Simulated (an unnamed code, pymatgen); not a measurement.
# LiCu5: diffraction from a script

Aim: the powder lines of LiCu5, from the structure by a short script. The structure is made up (other elements in a known structure type) and was relaxed with DFT (PBE) in that symmetry; it need not be stable.

Library: pymatgen 2026.9.24; kinematic powder X-ray diffraction, neutral independent atoms without anomalous dispersion, Lorentz-polarisation factor of an unpolarised beam without monochromator. For the neutron runs: kinematic powder neutron diffraction, constant wavelength, bound coherent scattering lengths of natural elements, Lorentz factor 1/(sin² θ cos θ), nuclear scattering alone.

## Run 1: X-rays of λ = 0.6887 Å

Contents of run.py:

```python
from pymatgen.analysis.diffraction.xrd import XRDCalculator
from pymatgen.core import Lattice, Structure

s = Structure.from_spacegroup(
    "P6/mmm", Lattice.hexagonal(4.87446, 4.08108),
    ["Cu", "Cu", "Li"],
    [[2/3, 1/3, 0],
     [0, 0.5, 0.5],
     [0, 0, 0]], tol=1e-3)
print(s.composition.formula, "|", len(s), "sites | density %.3f g/cm^3" % s.density)
calc = XRDCalculator(wavelength=0.6887, debye_waller_factors={"Cu": 1.25, "Li": 2.27})
pat = calc.get_pattern(s, two_theta_range=(1, 50))
rows = sorted(zip(pat.y, pat.x, pat.d_hkls, pat.hkls), key=lambda r: -r[0])[:25]
print("the strongest lines\n     I   2theta       d  hkl")
for i, tt, d, hkls in rows:
    print("%6.1f %8.3f %7.4f  " % (i, tt, d) + " ".join("(" + " ".join(map(str, h["hkl"])) + ")x%d" % h["multiplicity"] for h in hkls))
```

```console
$ python run.py
```

```text
Li1 Cu5 | 6 sites | density 6.420 g/cm^3
the strongest lines
     I   2theta       d  hkl
 100.0    9.358  4.2214  (1 0 -1 0)x6
  86.8   21.168  1.8748  (2 0 -2 1)x12
  76.0   18.944  2.0925  (2 -1 -1 1)x12
  31.9   19.431  2.0405  (0 0 0 2)x2
  19.5   21.606  1.8372  (1 0 -1 2)x12
  17.8   18.779  2.1107  (2 0 -2 0)x6
  14.3   30.004  1.3303  (3 0 -3 1)x12
  13.3   32.828  1.2186  (4 -2 -2 0)x6
  12.6   38.432  1.0462  (4 -2 -2 2)x12
  11.9   35.053  1.1434  (2 0 -2 3)x12
  11.8   24.927  1.5955  (3 -1 -2 0)x12
   9.8   27.150  1.4671  (2 0 -2 2)x12
   8.9   31.801  1.2569  (3 -1 -2 2)x24
   8.6   33.703  1.1879  (2 -1 -1 3)x12
   7.4   16.245  2.4372  (2 -1 -1 0)x6
   7.1    9.680  4.0811  (0 0 0 1)x2
   6.8   39.391  1.0217  (4 0 -4 1)x12
   3.9   45.066  0.8986  (5 -1 -4 1)x24
   3.4   25.429  1.5646  (2 -1 -1 2)x12
   3.2   34.209  1.1708  (4 -1 -3 0)x12
   3.2   41.229  0.9780  (3 0 -3 3)x12
   3.2   39.643  1.0155  (4 -1 -3 2)x24
   2.1   48.782  0.8338  (4 0 -4 3)x12
   1.8   39.450  1.0203  (0 0 0 4)x2
   1.4   40.636  0.9917  (1 0 -1 4)x12
```

Time and hardware: 1.5 s on 4 threads of Arm Neoverse V1, with other jobs on the host, peak memory 0.16 GiB.

25 lines are printed; the strongest is 100 at 9.36° (d = 4.221 Å).

## Run 2: neutrons of λ = 2.52 Å

run.py:

```python
from pymatgen.analysis.diffraction.neutron import NDCalculator
from pymatgen.core import Lattice, Structure

s = Structure.from_spacegroup(
    "P6/mmm", Lattice.hexagonal(4.87446, 4.08108),
    ["Cu", "Cu", "Li"],
    [[2/3, 1/3, 0],
     [0, 0.5, 0.5],
     [0, 0, 0]], tol=1e-3)
print(s.composition.formula, "|", len(s), "sites | density %.3f g/cm^3" % s.density)
calc = NDCalculator(wavelength=2.52)
pat = calc.get_pattern(s, two_theta_range=(5, 150))
print("two_theta,d_spacing,intensity,reflections")
for tt, d, i, hkls in zip(pat.x, pat.d_hkls, pat.y, pat.hkls):
    if i < 1:
        continue
    print(f"{tt:.3f},{d:.4f},{i:.2f}," + " ".join("(" + " ".join(map(str, h["hkl"])) + ")x%d" % h["multiplicity"] for h in hkls))
```

```console
$ python run.py
```

```text
Li1 Cu5 | 6 sites | density 6.420 g/cm^3
two_theta,d_spacing,intensity,reflections
34.733,4.2214,55.04,(1 0 -1 0)x6
35.967,4.0811,5.30,(0 0 0 1)x2
62.260,2.4372,2.30,(2 -1 -1 0)x6
73.305,2.1107,9.98,(2 0 -2 0)x6
74.049,2.0925,48.60,(2 -1 -1 1)x12
76.265,2.0405,23.30,(0 0 0 2)x2
84.454,1.8748,100.00,(2 0 -2 1)x12
86.603,1.8372,27.34,(1 0 -1 2)x12
104.315,1.5955,24.46,(3 -1 -2 0)x12
107.284,1.5646,2.74,(2 -1 -1 2)x12
118.378,1.4671,15.10,(2 0 -2 2)x12
127.129,1.4071,1.48,(3 0 -3 0)x6
135.708,1.3604,1.48,(0 0 0 3)x2
142.585,1.3303,48.89,(3 0 -3 1)x12
```

It took 1.5 s on 4 threads of Arm Neoverse V1, with other jobs on the host, peak memory 0.16 GiB.

14 lines are printed; the strongest is 201 at 84.45° (d = 1.875 Å).

**Reading.** The cell of run 1 is hexagonal, P6/mmm. In the true structure no condition holds for general hkl: the lattice is primitive. The space group sets no further condition on zones or rows. Absences alone leave P3, P-3, P312, P321, P3m1, P31m, P-31m, P-3m1, P6, P-6, P6/m, P622, P6mm, P-6m2, P-62m and P6/mmm; intensities must choose among them. pymatgen writes hexagonal indices with four numbers and prints one member of each family of equal d, which need not be the member that the centring allows; its multiplicities count absent members too.

[Logs are printed without paths, hosts, clocks, repeated set-up lines and the standing remarks that a program may print on its own settings, such as how far it seeks lower states.]

[A formula made up here can match a known compound.]
